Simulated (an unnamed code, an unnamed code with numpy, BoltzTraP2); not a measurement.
**BaTlI3 (invented, perovskite type): deformation potentials from strained cells**

Aim: how do the band edges of BaTlI3 (invented, perovskite type) move and split under small strains? The cell was relaxed beforehand at this level; its volume lies 20.9 % under that of the starting entry.

Method: DFT PBEsol, scalar-relativistic, plane waves, PAW, in the unnamed code.

This is a report of a sequence of runs, with most program output left out.

## Step 1: The structure

Symmetry: Pm-3m, No. 221, cubic system. Conventional cell: a = 6.568 Å, b = 6.568 Å, c = 6.568 Å, α = 90.00°, β = 90.00°, γ = 90.00°. Tl has 12 I at 4.64 Å nearest. Nearest to Ba lie 6 I at 3.28 Å. Nearest to I lie 2 Ba at 3.28 Å. Farther neighbours and most contacts between anions are not listed.

As a file:

```cif
data_structure
_symmetry_space_group_name_H-M 'Pm-3m'
_symmetry_Int_Tables_number 221
_cell_length_a 6.5684
_cell_length_b 6.5684
_cell_length_c 6.5684
_cell_angle_alpha 90.000
_cell_angle_beta 90.000
_cell_angle_gamma 90.000
_cell_volume 283.38
loop_
_atom_site_label
_atom_site_type_symbol
_atom_site_symmetry_multiplicity
_atom_site_Wyckoff_symbol
_atom_site_fract_x
_atom_site_fract_y
_atom_site_fract_z
_atom_site_occupancy
Tl1 Tl 1 a 0.00000 0.00000 0.00000 1
Ba1 Ba 1 b 0.50000 0.50000 0.50000 1
I1 I 3 c 0.50000 0.50000 0.00000 1
```

## Step 2: Tight relaxation

The runs that follow take small differences, which need a base closer to rest than an ordinary relaxation gives.

input.yaml

```yaml
crystal:
  lattice:
    - [6.5683734444, 0.0, 0.0]
    - [0.0, 6.5683734444, 0.0]
    - [0.0, 0.0, 6.5683734444]
  atoms:
    - { symbol: Tl, position: [0.0, 0.0, 0.0] }
    - { symbol: Ba, position: [0.5, 0.5, 0.5] }
    - { symbol: I, position: [0.5, 0.5, 0.0] }
    - { symbol: I, position: [0.5, 0.0, 0.5] }
    - { symbol: I, position: [0.0, 0.5, 0.5] }
kpoints:
  mp_grid: { grid: [4, 4, 4] }
hamiltonian:
  xc: pbesol
scf:
  occupations: { method: fixed }
output:
  forces: true
  stress: true
  eigenvalues: true
relax:
  adjacent_minimum: "off"
  f_tol: 0.001
  max_steps: 60
  cell: { stress_tol: 0.01 }
```

On the command line:

```bash
dft run input.yaml --threads 4 --pin off --max-ram 9216MiB --backend cpu --events-out ev --progress --plain --runs-dir out
```

Elapsed: 3.9 s, on 4 threads of AMD EPYC 9R45, shared host; peak memory 0.79 GiB.

Little changed from the start: no atom moved by 0.005 Å and no cell edge by 0.1 %.

This step gave:

```yaml
free_energy: -39460.4113 eV
pressure: 4.09e-5 GPa
energy_per_atom: -7892.0823 eV
volume_per_atom: 56.60 Å³
vbm_k: -0.5, -0.5, -0.5
cbm_k: 0, 0, -0.5
gap_on_the_ground_state_mesh: 2.423 eV
direct_gap_on_the_ground_state_mesh: 2.665 eV
```

## Step 3: Effective masses

The curvature is taken from levels at small steps around each extremum, in 13 directions and at two step lengths.

input.yaml

```yaml
crystal:
  lattice:
    - [6.5655721675, 0.0, 0.0]
    - [0.0, 6.5655721675, 0.0]
    - [0.0, 0.0, 6.5655721675]
  atoms:
    - { symbol: Tl, position: [0.0, 0.0, 0.0] }
    - { symbol: Ba, position: [0.5, 0.5, 0.5] }
    - { symbol: I, position: [0.5, 0.5, 0.0] }
    - { symbol: I, position: [0.5, 0.0, 0.5] }
    - { symbol: I, position: [0.0, 0.5, 0.5] }
kpoints:
  mp_grid: { grid: [4, 4, 4] }
hamiltonian:
  xc: pbesol
scf:
  occupations: { method: gaussian, width: 0.01 }
  n_extra_bands: 11
output:
  eigenvalues: true
  eigenstates:
    kpoints:
      - [0.0, 0.0, -0.5]
      - [0.008359546, 0.0, -0.5]
      - [0.0, 0.008359546, -0.5]
      - [0.0, 0.0, -0.491640454]
      - [0.005911092, 0.005911092, -0.5]
      - [0.005911092, -0.005911092, -0.5]
      - [0.005911092, 0.0, -0.494088908]
      - [0.005911092, 0.0, -0.505911092]
      [... 204 more points cut here ...]
checkpoint:
  read: start.run
  write: ck
  compress: false
  write_wavefunctions: false
  write_every: 100000
```

It took 11 s on 4 threads; peak memory 1.6 GiB.

This step gave:

* gap: 2.423 eV
* least direct gap at the extrema: 2.665 eV

Principal masses from central differences at 0.008 and 0.03 1/Å; none where several bands meet, where no mass tensor could be fitted or where the gap at the point is too small for a parabola. Band extrema:

| band | point | k1 | k2 | k3 | valleys in the zone | degeneracy | E - E_VBM (eV) | direct gap there (eV) | m1 (m_e) | m2 (m_e) | m3 (m_e) | DOS mass of one valley (m_e) | conductivity mass (m_e) | non-parabolicity (1/eV) |
| --- | --- | --- | --- | --- | --- | --- | --- | --- | --- | --- | --- | --- | --- | --- |
| conduction | X | 0 | 0 | -0.5 | 3 | 1 | 2.423 | 2.665 | 0.541 | 0.666 | 0.666 | 0.621 | 0.618 | - |
| conduction | Γ-R 0.49 | 0.2436 | 0.2436 | 0.2436 | 8 | 1 | 2.567 | 2.821 | 0.452 | 1.23 | 1.23 | 0.882 | 0.782 | - |
| valence | R | -0.5 | -0.5 | -0.5 | 1 | 3 | 0 | 3.282 | - | - | - | - | - | - |
| valence | Γ | 0 | 0 | 0 | 1 | 3 | -0.1949 | 3.52 | - | - | - | - | - | - |

The refined gap is 2.423 eV, within a few meV of the value on the ground-state mesh. The valence top is threefold here, which spin–orbit coupling would split.

## Step 4: Strained cell: uniform, +0.5 %

Uniform scaling of the cell gives the volume potentials and the stiffness against it.

The cell differs from the one that the last finished run ended in (a 6.566 → 6.598 Å, b 6.566 → 6.598 Å, c 6.566 → 6.598 Å).

input.yaml

```yaml
crystal:
  lattice:
    - [6.5984000283, 0.0, 0.0]
    - [0.0, 6.5984000283, 0.0]
    - [0.0, 0.0, 6.5984000283]
  atoms:
    - { symbol: Tl, position: [0.0, 0.0, 0.0] }
    - { symbol: Ba, position: [0.5, 0.5, 0.5] }
    - { symbol: I, position: [0.5, 0.5, 0.0] }
    - { symbol: I, position: [0.5, 0.0, 0.5] }
    - { symbol: I, position: [0.0, 0.5, 0.5] }
kpoints:
  mp_grid: { grid: [4, 4, 4] }
hamiltonian:
  xc: pbesol
scf:
  occupations: { method: gaussian, width: 0.01 }
  n_extra_bands: 9
output:
  forces: true
  stress: true
  eigenvalues: true
  eigenstates:
    kpoints:
      - [0.0, 0.0, 0.5]
      - [0.0, 0.5, 0.0]
      - [0.5, 0.0, 0.0]
      - [-0.243595825, -0.243595825, -0.243595825]
      - [-0.243595825, -0.243595825, 0.243595825]
      - [-0.243595825, 0.243595825, -0.243595825]
      - [-0.243595825, 0.243595825, 0.243595825]
      - [0.5, 0.5, 0.5]
  write_potential: true
  volumetric_format: npy
```

Wall time 1.7 s (4 threads); peak memory 0.77 GiB; 6.1 s of CPU time.

From the run's Fermi level; bands 1 to 37 are filled. Levels at the listed points:

| k1 | k2 | k3 | band 35 (eV) | band 36 (eV) | band 37 (eV) | band 38 (eV) | band 39 (eV) | band 40 (eV) |
| --- | --- | --- | --- | --- | --- | --- | --- | --- |
| 0 | 0 | 0.5 | -1.738 | -1.456 | -1.456 | 1.209 | 1.813 | 1.813 |
| 0 | 0.5 | 0 | -1.738 | -1.456 | -1.456 | 1.209 | 1.813 | 1.813 |
| 0.5 | 0 | 0 | -1.738 | -1.456 | -1.456 | 1.209 | 1.813 | 1.813 |
| -0.2436 | -0.2436 | -0.2436 | -1.529 | -1.529 | -1.455 | 1.351 | 1.911 | 1.911 |
| -0.2436 | -0.2436 | 0.2436 | -1.529 | -1.529 | -1.455 | 1.351 | 1.911 | 1.911 |
| -0.2436 | 0.2436 | -0.2436 | -1.529 | -1.529 | -1.455 | 1.351 | 1.911 | 1.911 |
| -0.2436 | 0.2436 | 0.2436 | -1.529 | -1.529 | -1.455 | 1.351 | 1.911 | 1.911 |
| 0.5 | 0.5 | 0.5 | -1.209 | -1.209 | -1.209 | 2.04 | 2.04 | 2.04 |

The pressure is -0.19 GPa.

The run ends at a pressure of -0.19 GPa.

## Step 5: Strained cell: uniform, -0.5 %

The same strain reversed: the difference of the two runs gives the linear term.

The cell differs from the one that the last finished run ended in (a 6.598 → 6.533 Å, b 6.598 → 6.533 Å, c 6.598 → 6.533 Å).

input.yaml: that of step 4 with these lines changed.

```diff
@@ -2,5 +2,5 @@
   lattice:
-    - [6.5984000283, 0.0, 0.0]
-    - [0.0, 6.5984000283, 0.0]
-    - [0.0, 0.0, 6.5984000283]
+    - [6.5327443066, 0.0, 0.0]
+    - [0.0, 6.5327443066, 0.0]
+    - [0.0, 0.0, 6.5327443066]
   atoms:
```

Elapsed: 1.7 s, on 4 threads; peak memory 0.77 GiB.

From the run's Fermi level; bands 1 to 37 are filled. Levels at the listed points:

| k1 | k2 | k3 | band 35 (eV) | band 36 (eV) | band 37 (eV) | band 38 (eV) | band 39 (eV) | band 40 (eV) |
| --- | --- | --- | --- | --- | --- | --- | --- | --- |
| 0 | 0 | 0.5 | -1.778 | -1.449 | -1.449 | 1.214 | 1.853 | 1.853 |
| 0 | 0.5 | 0 | -1.778 | -1.449 | -1.449 | 1.214 | 1.853 | 1.853 |
| 0.5 | 0 | 0 | -1.778 | -1.449 | -1.449 | 1.214 | 1.853 | 1.853 |
| -0.2436 | -0.2436 | -0.2436 | -1.553 | -1.553 | -1.476 | 1.359 | 1.962 | 1.962 |
| -0.2436 | -0.2436 | 0.2436 | -1.553 | -1.553 | -1.476 | 1.359 | 1.962 | 1.962 |
| -0.2436 | 0.2436 | -0.2436 | -1.553 | -1.553 | -1.476 | 1.359 | 1.962 | 1.962 |
| -0.2436 | 0.2436 | 0.2436 | -1.553 | -1.553 | -1.476 | 1.359 | 1.962 | 1.962 |
| 0.5 | 0.5 | 0.5 | -1.214 | -1.214 | -1.214 | 2.101 | 2.101 | 2.101 |

The pressure is 0.21 GPa.

The run ends at a pressure of 0.21 GPa.

## Step 6: Strained cell: along z, +0.5 %

A stretch along z lowers the symmetry: it can split degenerate edges and shift valleys on the z axis against those on x and y.

The cell differs from the one that the last finished run ended in (a 6.533 → 6.566 Å, b 6.533 → 6.566 Å, c 6.533 → 6.598 Å).

input.yaml: that of step 5 with these lines changed.

```diff
@@ -2,5 +2,5 @@
   lattice:
-    - [6.5327443066, 0.0, 0.0]
-    - [0.0, 6.5327443066, 0.0]
-    - [0.0, 0.0, 6.5327443066]
+    - [6.5655721675, 0.0, 0.0]
+    - [0.0, 6.5655721675, 0.0]
+    - [0.0, 0.0, 6.5984000283]
   atoms:
```

It took 2.6 s on 4 threads; peak memory 0.82 GiB; 9.5 s of CPU time.

From the run's Fermi level; bands 1 to 37 are filled. Levels at the listed points:

| k1 | k2 | k3 | band 35 (eV) | band 36 (eV) | band 37 (eV) | band 38 (eV) | band 39 (eV) | band 40 (eV) |
| --- | --- | --- | --- | --- | --- | --- | --- | --- |
| 0 | 0 | 0.5 | -1.753 | -1.452 | -1.452 | 1.215 | 1.831 | 1.831 |
| 0 | 0.5 | 0 | -1.752 | -1.461 | -1.454 | 1.207 | 1.822 | 1.823 |
| 0.5 | 0 | 0 | -1.752 | -1.461 | -1.454 | 1.207 | 1.822 | 1.823 |
| -0.2436 | -0.2436 | -0.2436 | -1.538 | -1.538 | -1.463 | 1.353 | 1.923 | 1.93 |
| -0.2436 | -0.2436 | 0.2436 | -1.538 | -1.538 | -1.463 | 1.353 | 1.923 | 1.93 |
| -0.2436 | 0.2436 | -0.2436 | -1.538 | -1.538 | -1.463 | 1.353 | 1.923 | 1.93 |
| -0.2436 | 0.2436 | 0.2436 | -1.538 | -1.538 | -1.463 | 1.353 | 1.923 | 1.93 |
| 0.5 | 0.5 | 0.5 | -1.214 | -1.214 | -1.207 | 2.057 | 2.06 | 2.06 |

At this level the gap is 2.41 eV on the k-mesh of the self-consistent run, which can miss the band edges.

## Step 7: Strained cell: along z, -0.5 %

The opposite sign, so that central differences cancel the even orders.

The cell differs from the one that the last finished run ended in (c 6.598 → 6.533 Å).

input.yaml: that of step 6 with these lines changed.

```diff
@@ -4,3 +4,3 @@
     - [0.0, 6.5655721675, 0.0]
-    - [0.0, 0.0, 6.5984000283]
+    - [0.0, 0.0, 6.5327443066]
   atoms:
```

Elapsed: 2.3 s, on 4 threads; peak memory 0.82 GiB; 8.5 s of CPU time.

From the run's Fermi level; bands 1 to 37 are filled. Levels at the listed points:

| k1 | k2 | k3 | band 35 (eV) | band 36 (eV) | band 37 (eV) | band 38 (eV) | band 39 (eV) | band 40 (eV) |
| --- | --- | --- | --- | --- | --- | --- | --- | --- |
| 0 | 0 | 0.5 | -1.762 | -1.455 | -1.455 | 1.209 | 1.835 | 1.835 |
| 0 | 0.5 | 0 | -1.763 | -1.453 | -1.444 | 1.217 | 1.844 | 1.845 |
| 0.5 | 0 | 0 | -1.763 | -1.453 | -1.444 | 1.217 | 1.844 | 1.845 |
| -0.2436 | -0.2436 | -0.2436 | -1.544 | -1.543 | -1.468 | 1.358 | 1.943 | 1.95 |
| -0.2436 | -0.2436 | 0.2436 | -1.544 | -1.543 | -1.468 | 1.358 | 1.943 | 1.95 |
| -0.2436 | 0.2436 | -0.2436 | -1.544 | -1.543 | -1.468 | 1.358 | 1.943 | 1.95 |
| -0.2436 | 0.2436 | 0.2436 | -1.544 | -1.543 | -1.468 | 1.358 | 1.943 | 1.95 |
| 0.5 | 0.5 | 0.5 | -1.216 | -1.209 | -1.209 | 2.081 | 2.081 | 2.084 |

The run ends at a pressure of 0.07 GPa.

## Step 8: Strained cell: shear along [111], +0.5 %

A shear along [111] gives the trigonal potential and C44.

The cell differs from the one that the last finished run ended in (c 6.533 → 6.566 Å, α 90.0 → 89.4°, β 90.0 → 89.4°, γ 90.0 → 89.4°).

input.yaml: that of step 7 with these lines changed.

```diff
@@ -2,5 +2,5 @@
   lattice:
-    - [6.5655721675, 0.0, 0.0]
-    - [0.0, 6.5655721675, 0.0]
-    - [0.0, 0.0, 6.5327443066]
+    - [6.5655721675, 0.0328278608, 0.0328278608]
+    - [0.0328278608, 6.5655721675, 0.0328278608]
+    - [0.0328278608, 0.0328278608, 6.5655721675]
   atoms:
```

The job ended after 2 s (4 threads; peak memory 0.78 GiB; 7.1 s of CPU time).

From the run's Fermi level; bands 1 to 37 are filled. Levels at the listed points:

| k1 | k2 | k3 | band 35 (eV) | band 36 (eV) | band 37 (eV) | band 38 (eV) | band 39 (eV) | band 40 (eV) |
| --- | --- | --- | --- | --- | --- | --- | --- | --- |
| 0 | 0 | 0.5 | -1.759 | -1.472 | -1.438 | 1.21 | 1.818 | 1.845 |
| 0 | 0.5 | 0 | -1.759 | -1.472 | -1.438 | 1.21 | 1.818 | 1.845 |
| 0.5 | 0 | 0 | -1.759 | -1.472 | -1.438 | 1.21 | 1.818 | 1.845 |
| -0.2436 | -0.2436 | -0.2436 | -1.521 | -1.521 | -1.458 | 1.369 | 1.956 | 1.956 |
| -0.2436 | -0.2436 | 0.2436 | -1.557 | -1.545 | -1.465 | 1.349 | 1.918 | 1.938 |
| -0.2436 | 0.2436 | -0.2436 | -1.557 | -1.545 | -1.465 | 1.349 | 1.918 | 1.938 |
| -0.2436 | 0.2436 | 0.2436 | -1.557 | -1.545 | -1.465 | 1.349 | 1.918 | 1.938 |
| 0.5 | 0.5 | 0.5 | -1.217 | -1.21 | -1.21 | 2.051 | 2.079 | 2.079 |

The run ends at a pressure of 0.00 GPa.

## Step 9: Strained cell: shear along [111], -0.5 %

The cell differs from the one that the last finished run ended in (α 89.4 → 90.6°, β 89.4 → 90.6°, γ 89.4 → 90.6°).

input.yaml: that of step 8 with these lines changed.

```diff
@@ -2,5 +2,5 @@
   lattice:
-    - [6.5655721675, 0.0328278608, 0.0328278608]
-    - [0.0328278608, 6.5655721675, 0.0328278608]
-    - [0.0328278608, 0.0328278608, 6.5655721675]
+    - [6.5655721675, -0.0328278608, -0.0328278608]
+    - [-0.0328278608, 6.5655721675, -0.0328278608]
+    - [-0.0328278608, -0.0328278608, 6.5655721675]
   atoms:
```

The job ended after 2 s (4 threads; peak memory 0.79 GiB).

From the run's Fermi level; bands 1 to 37 are filled. Levels at the listed points:

| k1 | k2 | k3 | band 35 (eV) | band 36 (eV) | band 37 (eV) | band 38 (eV) | band 39 (eV) | band 40 (eV) |
| --- | --- | --- | --- | --- | --- | --- | --- | --- |
| 0 | 0 | 0.5 | -1.76 | -1.473 | -1.439 | 1.209 | 1.818 | 1.843 |
| 0 | 0.5 | 0 | -1.76 | -1.473 | -1.439 | 1.209 | 1.818 | 1.843 |
| 0.5 | 0 | 0 | -1.76 | -1.473 | -1.439 | 1.209 | 1.818 | 1.843 |
| -0.2436 | -0.2436 | -0.2436 | -1.564 | -1.564 | -1.477 | 1.337 | 1.913 | 1.913 |
| -0.2436 | -0.2436 | 0.2436 | -1.549 | -1.528 | -1.461 | 1.358 | 1.932 | 1.95 |
| -0.2436 | 0.2436 | -0.2436 | -1.549 | -1.528 | -1.461 | 1.358 | 1.932 | 1.95 |
| -0.2436 | 0.2436 | 0.2436 | -1.549 | -1.528 | -1.461 | 1.358 | 1.932 | 1.95 |
| 0.5 | 0.5 | 0.5 | -1.216 | -1.216 | -1.209 | 2.06 | 2.06 | 2.087 |

The run ends at a pressure of 0.00 GPa.

## Step 10: Deformation potentials

Levels of different cells share no zero. Differences between bands need none; single edges are taken against the potential at the nuclei and a deep semicore band.

This step: DFT PBEsol, scalar-relativistic, plane waves, PAW (unnamed code with numpy post-processing).

This step gave:

```
bulk modulus                            : 13.3 GPa
conduction volume potential             : -1.181 eV, from the deepest semicore band
valence volume potential                : -0.8 eV, from the deepest semicore band
C11                                     : 34.9 GPa
C12                                     : 2.6 GPa
C44                                     : 0.1 GPa
Ξu of the X valleys                     : 1.58 eV, Herring-Vogt Xi_u of that conduction valley
uniaxial potential GAMMA-R              : 1.576 eV, Herring-Vogt Xi_u of that conduction valley
effective acoustic potentials           : 1.66 eV, electrons, as the scattering model takes them: the volume part, with a shear part where a uniaxial potential or b and d were obtained; below cubic symmetry the r.m.s. over the strain directions that were run, each counted once
volume deformation potential of the gap : -0.381 eV, dE_gap/dlnV
pressure coefficient of the gap         : 28.6 meV/GPa
```

Central differences at +-0.005; hydro per unit volume strain; trig: xy = yz = xz; mean over a degenerate set; potential at the nuclei: smooth potential under a Gaussian of 0.2 Å, mean over atoms; neither reference gives absolute potentials. Deformation, by row:

| strain | band | point | kx (Å⁻¹) | ky (Å⁻¹) | kz (Å⁻¹) | dE/d(strain), from the electrostatic potential at the nuclei (eV) | the same from the deepest semicore band (eV) | lowest branch less the mean (eV) | highest branch less the mean (eV) |
| --- | --- | --- | --- | --- | --- | --- | --- | --- | --- |
| hydro | conduction | X | 0 | 0 | -0.478 | 0.349 | -1.181 | - | - |
| hydro | conduction | Γ-R 0.49 | -0.233 | -0.233 | -0.233 | 0.28 | -1.25 | - | - |
| hydro | valence | R | -0.478 | -0.478 | -0.478 | 0.73 | -0.8 | 0 | 0 |
| zz | conduction | X | 0 | 0 | -0.478 | 1.409 | -0.23 | - | - |
| zz | conduction | X | 0 | -0.478 | 0 | -0.171 | -1.81 | - | - |
| zz | conduction | Γ-R 0.49 | -0.233 | -0.233 | -0.233 | 0.286 | -1.353 | - | - |
| zz | valence | R | -0.478 | -0.478 | -0.478 | 0.734 | -0.905 | -0.475 | 0.95 |
| trig | conduction | X | 0 | 0 | -0.478 | 0.003 | 0.004 | - | - |
| trig | conduction | Γ-R 0.49 | -0.233 | -0.233 | -0.233 | 3.152 | 3.153 | - | - |
| trig | conduction | Γ-R 0.49 | -0.233 | -0.233 | 0.233 | -1.051 | -1.049 | - | - |
| trig | valence | R | -0.478 | -0.478 | -0.478 | -0.002 | 0 | -0.979 | 0.49 |

One per cent more volume, by uniform scaling, moves the gap of 2.42 eV by -4 meV.

## Step 11: What came out

- bulk modulus: 13.3 GPa
- conduction volume potential: -1.181 eV, from the deepest semicore band
- valence volume potential: -0.8 eV, from the deepest semicore band
- C11: 34.9 GPa
- C12: 2.6 GPa
- C44: 0.1 GPa
- Ξu of the X valleys: 1.58 eV, Herring-Vogt Xi_u of that conduction valley
- uniaxial potential GAMMA-R: 1.576 eV, Herring-Vogt Xi_u of that conduction valley
- effective acoustic potentials: 1.66 eV, electrons, as the scattering model takes them: the volume part, with a shear part where a uniaxial potential or b and d were obtained; below cubic symmetry the r.m.s. over the strain directions that were run, each counted once
- volume deformation potential of the gap: -0.381 eV, dE_gap/dlnV
- pressure coefficient of the gap: 28.6 meV/GPa

**Reading.** The gap changes by -0.38 eV per unit of uniform volume strain, and by 29 meV per GPa of hydrostatic pressure. Uniform shrinking of the cell opens the gap. Strain of the matching symmetry splits the higher Γ–R valleys, which are nearly empty at low doping. A stretch along a cube axis splits the equivalent conduction valleys, which repopulates them and changes the conductivity mass. Differences between bands need no reference. Shifts of a single edge depend on the reference, and neither one used here is absolute. Spin–orbit coupling is left out, which can shift and split bands of the heavier elements. The structure was built on a prototype and is not known to exist; its stability against other structures was not tested. A zone-centre mode is imaginary: this structure is unstable and would distort.

[Launcher and loader lines and one remark on files are left out of these logs.]

[Logs are printed without paths, hosts, clocks, repeated set-up lines and the standing remarks that a program may print on its own settings, such as how far it seeks lower states.]

[Hosts, paths, dates, database ids (printed as entryN), source tags and the programs' standing remarks are cut or masked in the printed files.]
